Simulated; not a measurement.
# The In2S2 bilayer (AB) under a gate

Wanted: Fermi level and gate voltage of the In2S2 bilayer (AB) as it is charged.

Calculated with an electronic-structure code; plane-wave DFT, LDA, built-in PAW.

## (1) The structure

The cell holds 8 atoms: 4 S and 4 In. Its edges and angles: a = 3.900 Å, b = 3.900 Å, c = 57.025 Å, α = 90.0°, β = 90.0°, γ = 120.0°. Regions: layer 1: In2S2, 4 atoms (2 S and 2 In); layer 2: In2S2, 4 atoms (2 S and 2 In). Vacuum lies along c.

## (2) Relaxation

The starting cell is a guess, so the in-plane lattice and the atoms are relaxed first, with the slab cut off from its images along the normal.

Contents of input.yaml:

```yaml
crystal:
  lattice:
    - [3.9, 0.0, 0.0]
    - [-1.95, 3.3774990748, 0.0]
    - [0.0, 0.0, 57.0251121992]
  atoms:
    - { symbol: S, position: [0.3333333333, 0.6666666667, 0.3857949446] }
    - { symbol: In, position: [0.0, 0.0, 0.4048440618] }
    - { symbol: In, position: [0.0, 0.0, 0.454646682] }
    - { symbol: S, position: [0.3333333333, 0.6666666667, 0.4736957992] }
    - { symbol: S, position: [0.6666666667, 0.3333333333, 0.5263042008] }
    - { symbol: In, position: [0.3333333333, 0.6666666667, 0.545353318] }
    - { symbol: In, position: [0.3333333333, 0.6666666667, 0.5951559382] }
    - { symbol: S, position: [0.6666666667, 0.3333333333, 0.6142050554] }
  periodic: [true, true, false]
kpoints:
  mp_grid: { grid: [12, 12, 1] }
hamiltonian:
  xc: lda
scf:
  occupations: { method: fermi_dirac, width: 0.05 }
  convergence: { dr2_threshold: 1.0e-09 }
relax:
  f_tol: 0.004
  max_steps: 90
  cell: {}
output:
  write_potential: true
  write_density: true
  volumetric_format: npy
```

The run is started by

```sh
$ dft run input.yaml --threads 4 --pin off --max-ram 12288MiB --backend cpu --events-out ev --progress --plain --runs-dir out
```

Numbers of over 12 decimals in the logs are rounded to 6 here.

Log:

```text
Warning: relax.cell: scf.convergence.dr2_threshold = 1e-9 eV is looser than the 1.50899039986e-10 eV advised for a relaxation that steers and ends on the stress (1e-10 eV for each atom of the cell: 8, times the square of relax.cell.stress_2d_tol = 0.05 N/m over 23.0 Å (the atoms' height at the walk's start and 5 Å past either face), 2.172e-2 GPa, over a crystal's default 0.05). What an SCF threshold leaves in a stress goes as its square root, and in the free energy as the threshold itself, and one threshold admits the most on a small cell: [figures from the program's tests cut] Set scf.convergence.dr2_threshold to 1.50899039986e-10 eV or tighter. [rest of the remark cut]
Engine: dft, aarch64-unknown-linux-gnu
Pseudopotentials: kind: paw
Pseudopotential: S, paw, valence charge 6, recommended cutoff 420 eV (normal), S.paw
Pseudopotential: In, paw, valence charge 13, recommended cutoff 420 eV (normal), In.paw
Functional definition: SPW92
  exchange = slater_x
  correlation = pw_c
Crystal: 8 atoms, lattice volume = 751.149 Å³
Basis set: ecut = 420 eV, 14891 PW (Γ)
Bands: 46, of which v1, the nominal top of the filled ones, is band 38 counted from 1 (37 counted from 0)
Symmetry: 6 space group operations
Space group: P3m1 (ITA 156), of the structure as read, at distance tolerance 9.1e-5 Å
k-points: 19 of 144 (time reversal used)
Non-local potential: S, projectors of the file, l = 0: 2, l = 1: 2, l = 2: 2
Non-local potential: In, projectors of the file, l = 0: 2, l = 1: 2, l = 2: 2, l = 3: 2
PAW form: soft (Blöchl's): semilocal exchange-correlation on the pseudo side does not see the compensation charge
PAW frozen core: S, regenerated for the run's functional, and the local potential with it (the file was generated under x = pbe(κ = 0.804, μ = 0.219515), c = pbe(β = 0.066725))
PAW frozen core: In, regenerated for the run's functional, and the local potential with it (the file was generated under x = pbe(κ = 0.804, μ = 0.219515), c = pbe(β = 0.066725))
PAW one-centre angular grid: S, 110 points (default); XC on 64 Gauss nodes
PAW one-centre angular grid: In, 590 points (default); XC on 64 Gauss nodes
Initial density: superposition of atomic densities (neutral atoms: chi_scale 0, normalization atom), corrected by the library's trained network
Initial wavefunctions: pseudopotential atomic-orbital guess
Functional: x = slater, c = lda
SCF iter   1: F=—  HF=-25310.748965 eV  |F-HF|=—  |Δ(HF+E_count)|=         —  Δρ=4.71e-3  dr2=2.58e-1  ethr=1.77e-3  ⟨swp⟩=14.2  Hψ=5726  notcnv=0
preconditioner: auto → Resta (q_TF=auto, 1.862 Å⁻¹)  ε∞=1.8  [insulator: Δε(μ)=0.864 eV  Ē_g=13.289 eV  σ=0.050 eV  W_gap=1.00  n_scr=38 (ndim 8)  ℏωp=11.8 eV  f_vac=0.708  D(μ)=0.00/eV (n_scr^D=0)  ε∞_Penn≈1.8  vacuum switching on, ρ_ref=1.3e-2 e/Å³]
SCF iter   2: F=—  HF=-25310.701815 eV  |F-HF|=—  |Δ(HF+E_count)|=   4.71e-2  Δρ=1.88e-3  dr2=1.08e-1  ethr=3.40e-4  ⟨swp⟩=4.7  Hψ=2083  notcnv=0  defer=68
SCF iter   3: F=—  HF=-25310.691698 eV  |F-HF|=—  |Δ(HF+E_count)|=   1.01e-2  Δρ=1.21e-3  dr2=6.06e-2  ethr=1.42e-4  ⟨swp⟩=4.4  Hψ=1621  notcnv=0  defer=66
SCF iter   4: F=—  HF=-25310.685776 eV  |F-HF|=—  |Δ(HF+E_count)|=   5.92e-3  Δρ=6.54e-4  dr2=4.68e-3  ethr=7.98e-5  ⟨swp⟩=2.6  Hψ=1243  notcnv=0  defer=66
SCF iter   5: F=—  HF=-25310.685081 eV  |F-HF|=—  |Δ(HF+E_count)|=   6.94e-4  Δρ=3.00e-4  dr2=7.82e-4  ethr=6.16e-6  ⟨swp⟩=2.3  Hψ=1555  notcnv=0  defer=66
SCF iter   6: F=—  HF=-25310.685072 eV  |F-HF|=—  |Δ(HF+E_count)|=   9.92e-6  Δρ=6.61e-5  dr2=5.93e-5  ethr=1.03e-6  ⟨swp⟩=3.7  Hψ=1727  notcnv=0  defer=66
SCF iter   7: F=—  HF=-25310.685073 eV  |F-HF|=—  |Δ(HF+E_count)|=   1.93e-6  Δρ=2.66e-5  dr2=4.15e-5  ethr=7.81e-8  ⟨swp⟩=3.0  Hψ=1649  notcnv=0  defer=66
SCF iter   8: F=—  HF=-25310.685066 eV  |F-HF|=—  |Δ(HF+E_count)|=   7.12e-6  Δρ=1.44e-5  dr2=3.00e-6  ethr=5.46e-8  ⟨swp⟩=2.1  Hψ=876  notcnv=0  defer=66
SCF iter   9: F=—  HF=-25310.685229 eV  |F-HF|=—  |Δ(HF+E_count)|=   1.63e-4  Δρ=9.24e-6  dr2=1.74e-6  ethr=3.95e-9  ⟨swp⟩=2.8  Hψ=1774  notcnv=0  defer=66
SCF iter  10: F=—  HF=-25310.685229 eV  |F-HF|=—  |Δ(HF+E_count)|=   2.95e-7  Δρ=3.88e-6  dr2=3.32e-7  ethr=2.29e-9  ⟨swp⟩=2.6  Hψ=1640  notcnv=0  defer=66
SCF iter  11: F=—  HF=-25310.685229 eV  |F-HF|=—  |Δ(HF+E_count)|=   5.85e-8  Δρ=6.51e-7  dr2=8.43e-9  ethr=4.36e-10  ⟨swp⟩=2.7  Hψ=1580  notcnv=0  defer=66
SCF iter  12: F=—  HF=-25310.685229 eV  |F-HF|=—  |Δ(HF+E_count)|=   2.30e-9  Δρ=3.34e-7  dr2=6.64e-9  ethr=1.11e-11  ⟨swp⟩=3.0  Hψ=2162  notcnv=0  defer=66
SCF iter  13: F=-25310.685229 eV  HF=-25310.685229 eV  |F-HF|=5.06e-10  |Δ(HF+E_count)|=  4.80e-10  Δρ=1.82e-7  dr2=6.12e-10  ethr=1.32e-12  ⟨swp⟩=9.5  Hψ=7031  notcnv=0
SCF 1 converged in 13 iterations: F = -25310.685229 eV  dr2 = 6.12e-10
  greatest PAW one-centre occupation: 0.983 electrons in one spin orbital (limit 2), on the In atom at site 5 (counted from 0), in its partial waves of l = 2
relax step   1: F+E_penalty+E_count = -25310.68522865 eV  Δ(F+E_penalty+E_count) = +0.000e0 eV  max|allowed force component| = 6.567e-1 eV/Å  Δτ_max = 0.0000 Å  P = -2.046 N/m  Ω = 751.149 Å³  fix = [c, alpha, beta]  reactions: c +0.000 N/m  (13 SCF iters, accepted)
Crystal: 8 atoms, lattice volume = 722.588 Å³
Basis set: ecut = 420 eV, 14075 PW (Γ)
Initial density: handed on by an earlier stage of this run
Initial wavefunctions: those handed on with the density
iter 1 solved again at ethr=1.04e-4 eV; its pass at ethr=3.10e-3 eV (dr2=7.87e-2 eV) is discarded
SCF iter   1: F=—  HF=-25310.549609 eV  |F-HF|=—  |Δ(HF+E_count)|=         —  Δρ=4.33e-3  dr2=7.90e-2  ethr=1.04e-4  ⟨swp⟩=3.1  Hψ=6517  notcnv=0
preconditioner: auto → Resta (q_TF=auto, 1.874 Å⁻¹)  ε∞=1.8  [insulator: Δε(μ)=1.493 eV  Ē_g=13.445 eV  σ=0.050 eV  W_gap=1.00  n_scr=34 (ndim 8)  ℏωp=12.0 eV  f_vac=0.712  D(μ)=0.00/eV (n_scr^D=0)  ε∞_Penn≈1.8  vacuum switching on, ρ_ref=1.3e-2 e/Å³]
SCF iter   2: F=—  HF=-25310.528119 eV  |F-HF|=—  |Δ(HF+E_count)|=   2.15e-2  Δρ=2.16e-3  dr2=2.28e-2  ethr=1.04e-4  ⟨swp⟩=4.1  Hψ=1701  notcnv=0
SCF iter   3: F=—  HF=-25310.529745 eV  |F-HF|=—  |Δ(HF+E_count)|=   1.63e-3  Δρ=1.04e-3  dr2=5.97e-2  ethr=3.00e-5  ⟨swp⟩=4.4  Hψ=2197  notcnv=0  defer=7  recentre
SCF iter   4: F=—  HF=-25310.522720 eV  |F-HF|=—  |Δ(HF+E_count)|=   7.03e-3  Δρ=2.54e-4  dr2=2.41e-3  ethr=3.00e-5  ⟨swp⟩=3.3  Hψ=1322  notcnv=0  defer=17
SCF iter   5: F=—  HF=-25310.522484 eV  |F-HF|=—  |Δ(HF+E_count)|=   2.36e-4  Δρ=1.12e-4  dr2=1.04e-4  ethr=3.17e-6  ⟨swp⟩=3.1  Hψ=1670  notcnv=0  defer=17
[...]
SCF iter  12: F=—  HF=-25310.808371 eV  |F-HF|=—  |Δ(HF+E_count)|=  1.13e-10  Δρ=2.24e-7  dr2=1.77e-9  ethr=1.32e-12  ⟨swp⟩=11.6  Hψ=7084  notcnv=0
SCF iter  13: F=-25310.808371 eV  HF=-25310.808371 eV  |F-HF|=0.00e0  |Δ(HF+E_count)|=  3.97e-10  Δρ=8.68e-8  dr2=3.42e-10  ethr=1.32e-12  ⟨swp⟩=7.7  Hψ=5795  notcnv=0
SCF 3 converged in 13 iterations: F = -25310.808371 eV  dr2 = 3.42e-10
  greatest PAW one-centre occupation: 0.983 electrons in one spin orbital (limit 2), on the In atom at site 6 (counted from 0), in its partial waves of l = 2
relax step   3: F+E_penalty+E_count = -25310.80837121 eV  Δ(F+E_penalty+E_count) = -1.231e-1 eV  max|allowed force component| = 1.272e-1 eV/Å  Δτ_max = 0.0909 Å  P = -1.398 N/m  Ω = 727.338 Å³  energy of the carried Pulay correction = +1.027e-3 eV  fix = [c, alpha, beta]  reactions: c -0.000 N/m  (13 SCF iters, accepted)
[...]
relax step   4: F+E_penalty+E_count = -25310.82050606 eV  Δ(F+E_penalty+E_count) = -1.213e-2 eV  max|allowed force component| = 7.106e-2 eV/Å  Δτ_max = 0.0315 Å  P = +0.664 N/m  Ω = 715.011 Å³  energy of the carried Pulay correction = +1.572e-3 eV  fix = [c, alpha, beta]  reactions: c +0.000 N/m  (11 SCF iters, accepted)
[...]
relax step   5: F+E_penalty+E_count = -25310.82194417 eV  Δ(F+E_penalty+E_count) = -1.438e-3 eV  max|allowed force component| = 1.035e-2 eV/Å  Δτ_max = 0.0237 Å  P = +0.035 N/m  Ω = 717.412 Å³  energy of the carried Pulay correction = +1.465e-3 eV  fix = [c, alpha, beta]  reactions: c +0.000 N/m  (10 SCF iters, accepted)
[...]
relax step   6: F+E_penalty+E_count = -25310.82196556 eV  Δ(F+E_penalty+E_count) = -2.139e-5 eV  max|allowed force component| = 8.017e-3 eV/Å  Δτ_max = 0.0143 Å  P = -0.053 N/m  Ω = 717.851 Å³  energy of the carried Pulay correction = +1.446e-3 eV  fix = [c, alpha, beta]  reactions: c -0.000 N/m  (10 SCF iters, accepted)
[...]
relax step   7: F+E_penalty+E_count = -25310.82201597 eV  Δ(F+E_penalty+E_count) = -5.041e-5 eV  max|allowed force component| = 1.158e-3 eV/Å  Δτ_max = 0.0057 Å  P = -0.001 N/m  Ω = 717.767 Å³  energy of the carried Pulay correction = +1.449e-3 eV  fix = [c, alpha, beta]  reactions: c -0.000 N/m  (8 SCF iters, accepted)
Initial wavefunctions: pseudopotential atomic-orbital guess (no wavefunctions were taken with the density)
iter 1 solved again at ethr=2.48e-7 eV; its pass at ethr=3.10e-3 eV (dr2=1.88e-4 eV) is discarded
SCF iter   1: F=—  HF=-25310.820495 eV  |F-HF|=—  |Δ(HF+E_count)|=         —  Δρ=2.65e-5  dr2=7.80e-7  ethr=2.48e-7  ⟨swp⟩=5.6  Hψ=9482  notcnv=0
SCF iter   2: F=—  HF=-25310.820658 eV  |F-HF|=—  |Δ(HF+E_count)|=   1.63e-4  Δρ=1.26e-5  dr2=1.69e-7  ethr=1.03e-9  ⟨swp⟩=3.5  Hψ=2374  notcnv=0
SCF iter   3: F=—  HF=-25310.820658 eV  |F-HF|=—  |Δ(HF+E_count)|=   5.98e-8  Δρ=2.18e-6  dr2=1.06e-7  ethr=2.22e-10  ⟨swp⟩=2.8  Hψ=1677  notcnv=0
SCF iter   4: F=—  HF=-25310.820658 eV  |F-HF|=—  |Δ(HF+E_count)|=   7.58e-9  Δρ=1.50e-6  dr2=1.68e-7  ethr=1.40e-10  ⟨swp⟩=2.8  Hψ=1318  notcnv=0
SCF iter   5: F=—  HF=-25310.820658 eV  |F-HF|=—  |Δ(HF+E_count)|=   1.54e-8  Δρ=4.21e-7  dr2=1.17e-8  ethr=1.40e-10  ⟨swp⟩=1.8  Hψ=973  notcnv=0
SCF iter   6: F=-25310.820658 eV  HF=-25310.820658 eV  |F-HF|=2.95e-10  |Δ(HF+E_count)|=   1.83e-9  Δρ=1.01e-7  dr2=3.12e-10  ethr=1.32e-12  ⟨swp⟩=13.5  Hψ=8232  notcnv=0
SCF 8 converged in 6 iterations: F = -25310.820658 eV  dr2 = 3.12e-10
relax step   8: F+E_penalty+E_count = -25310.82065804 eV  Δ(F+E_penalty+E_count) = +1.358e-3 eV  max|allowed force component| = 1.475e-3 eV/Å  Δτ_max = 0.0000 Å  P = -0.003 N/m  Ω = 717.767 Å³  fix = [c, alpha, beta]  reactions: c -0.000 N/m  stress off target by 3.08e-3 N/m on what of the cell is left free  SCF on the basis re-selected at this cell (its energy is not comparable with the rows above)  (6 SCF iters)
basis re-selected at this cell: Δ(F+E_penalty+E_count) = +1.358e-3 eV, ΔP = -0.002 N/m vs the last step (what re-selecting the basis moved, of the pressure what is left beyond the Pulay correction that the steps carried, after the strain that the cell walked since its last selection, with what the two solves' SCF thresholds leave and, on support functions, any second-order correction that the steps lacked; it is no m [...]
WARN: The output density's exchange-correlation potential varies sharply where the density is thin. Do not read a vacuum level from v_tot or v_xc, or from such a field of the output density. On a cell that repeats whose density bears no net charge and no dipole along the vacuum's axis use v_es (v_loc + v_h of the components); under efield.dipole_correction with no amplitude use v_es + v_field, which holds any externa [...]
SCF converged after 6 iterations
Free energy (F): -25310.820658 eV
Harris-Foulkes:  -25310.820658 eV  (|F-HF|=2.95e-10)
Internal energy: -25310.820658 eV  (E = F + TS)
E sigma→0 (E₀):  -25310.820658 eV
Entropy (-TS):   -0.000000 eV (-0.000 meV/atom)
Fermi energy:    -5.471152 eV
--- Per-component energies (eV) ---
  E_band       = -1209.034291
  E_kinetic    = 1404.399322
  E_local      = -388315.812206  (includes V_loc(G=0)·N_el)
  E_nonlocal   = 1600.933535
  E_hartree    = 193047.451105
  E_xc         = -1237.632106
  E_vxc        = -753.511661  (∫ρ·V_xc dr)
  E_paw        = -18339.908995  (= ΣΔE_a)
  E_vpaw       = -1239.944510  (= ΣTr[D̂ρ^β])
  E_aug_tail   = 0.000110  (compensation charges beyond the density's cutoff)
  E_ewald      = 186527.997642
  E_core_change = 1.750936  (= ΣΔE_core)
  E_smearing   = -0.000000  (= −TS)
  E_closure    = -0.000000  (closes the sum)
  Σ components = -25310.820658   (vs F -25310.820658, Δ=0.00e0)
--- Forces (eV/Å), atoms counted from 1 ---
  atom   1  S      0.00000000    -0.00000000    -0.00045443
  atom   2  In     0.00000000     0.00000000     0.00111067
  atom   3  In     0.00000000     0.00000000    -0.00046701
  atom   4  S      0.00000000    -0.00000000     0.00134772
  atom   5  S      0.00000000    -0.00000000    -0.00146170
  atom   6  In     0.00000000     0.00000000     0.00048751
  atom   7  In     0.00000000     0.00000000    -0.00098298
  atom   8  S      0.00000000    -0.00000000     0.00052746
  max |Σ_I F_I| component: 1.07e-4 eV/Å
--- 2D stress c σ (N/m, compression-positive) ---
       -0.003084      -0.000000      -0.000000
        0.000000      -0.003084      -0.000000
       -0.000000      -0.000000      -0.000000
  P = ½ c Tr σ = -0.0031 N/m
--- Band table (eV; the first three rows and the last of 19) ---
  k-point 0: bands = [... 34 lower, -7.1468, -7.1468, -7.0559, -6.2682, -4.8634, -4.2431, -3.3332, -3.2778, ... 4 higher]
  k-point 1: bands = [... 34 lower, -7.3017, -7.2151, -6.8697, -6.2176, -4.4732, -4.0066, -2.9848, -2.9155, ... 4 higher]
  k-point 2: bands = [... 34 lower, -7.5134, -7.4006, -6.7576, -6.2491, -3.8464, -3.6173, -2.6730, -2.6112, ... 4 higher]
  k-point 18: bands = [... 34 lower, -8.1060, -8.0055, -7.5616, -7.4182, -3.9591, -3.9014, -2.9097, -2.9097, ... 4 higher]
  the weakly bound empty levels are not read free of the cell's end (no_gap_told)
--- Relaxed structure (7 steps of the walk, 6 accepted, 1 SCFs on fresh bases) ---
  F+E_penalty+E_count = -25310.82065804 eV   max|allowed force component| = 1.475e-3 eV/Å   (the final SCF, on the basis selected at the relaxed cell)
  cell:  # Å, volume = 717.7671 Å³
    - [3.812355, 0.0, 0]
    - [-1.906178, 3.301597, 0]
    - [0, 0, 57.0251121992]
  atoms:
    - { symbol: S, position: [0.333333, 0.666667, 0.386129] }
    - { symbol: In, position: [-1.850371707600888e-17, -3.238150488543893e-17, 0.406777] }
    - { symbol: In, position: [-1.850371707600888e-17, -3.238150488543893e-17, 0.454884] }
    - { symbol: S, position: [0.333333, 0.666667, 0.475557] }
    - { symbol: S, position: [0.666667, 0.333333, 0.524442] }
    - { symbol: In, position: [0.333333, 0.666667, 0.545115] }
    - { symbol: In, position: [0.333333, 0.666667, 0.593224] }
    - { symbol: S, position: [0.666667, 0.333333, 0.613871] }
```

Run time: 2.6 min. Hardware: 4 threads of Arm Neoverse V2, shared host; peak memory 1.3 GiB.

Relaxation path:

| step | energy less that of the first step (eV) | largest force component (eV/Å) | volume (Å³) |
| --- | --- | --- | --- |
| 1 | 0.0000 | 0.6567 | 751.15 |
| 2 | 0.1626 | 1.7838 | 722.59 |
| 3 | -0.1231 | 0.1272 | 727.34 |
| 4 | -0.1353 | 0.0711 | 715.01 |
| 5 | -0.1367 | 0.0103 | 717.41 |
| 6 | -0.1367 | 0.0080 | 717.85 |
| 7 | -0.1368 | 0.0012 | 717.77 |
| 8* | -0.1354 | 0.0015 | 717.77 |

Relaxation steps marked * repeat the geometry before them on a plane-wave basis chosen anew for their cell, so energy and pressure can jump there. Relaxation step 2 was tried and not accepted.

The run keeps the 6 symmetry operations that it works with, so distortions that break them were not tested.

| cell as run | before | after | change |
| --- | --- | --- | --- |
| a (Å) | 3.900 | 3.812 | -2.2 % |
| b (Å) | 3.900 | 3.812 | -2.2 % |

The atoms that moved most (Å, along periodic axes as changes of fractional coordinates times the final cell, across vacuum about the mean position):

| atom | dx | dy | dz | length |
| --- | --- | --- | --- | --- |
| In2 | 0.000 | 0.000 | 0.110 | 0.110 |
| In7 | 0.000 | 0.000 | -0.110 | 0.110 |
| S5 | 0.000 | 0.000 | -0.106 | 0.106 |
| S4 | 0.000 | 0.000 | 0.106 | 0.106 |
| S1 | 0.000 | 0.000 | 0.019 | 0.019 |
| S8 | 0.000 | 0.000 | -0.019 | 0.019 |
| In6 | 0.000 | 0.000 | -0.014 | 0.014 |
| In3 | 0.000 | 0.000 | 0.014 | 0.014 |

The lattice constant a goes from 3.900 to 3.812 Å.

[end of part 1 of 3]

[Logs are printed without paths, hosts, clocks, repeated set-up lines and the standing remarks that a program may print on its own settings, such as how far it seeks lower states.]

[Hosts, paths, dates, database ids (printed as entryN), source tags and the programs' standing remarks are cut or masked in the printed files.]

[Maps of the electrostatic potential energy from the program leave out the sawtooth potential of an applied field or a dipole correction, so their vacuum need not be flat; planar profiles and work functions include it.]
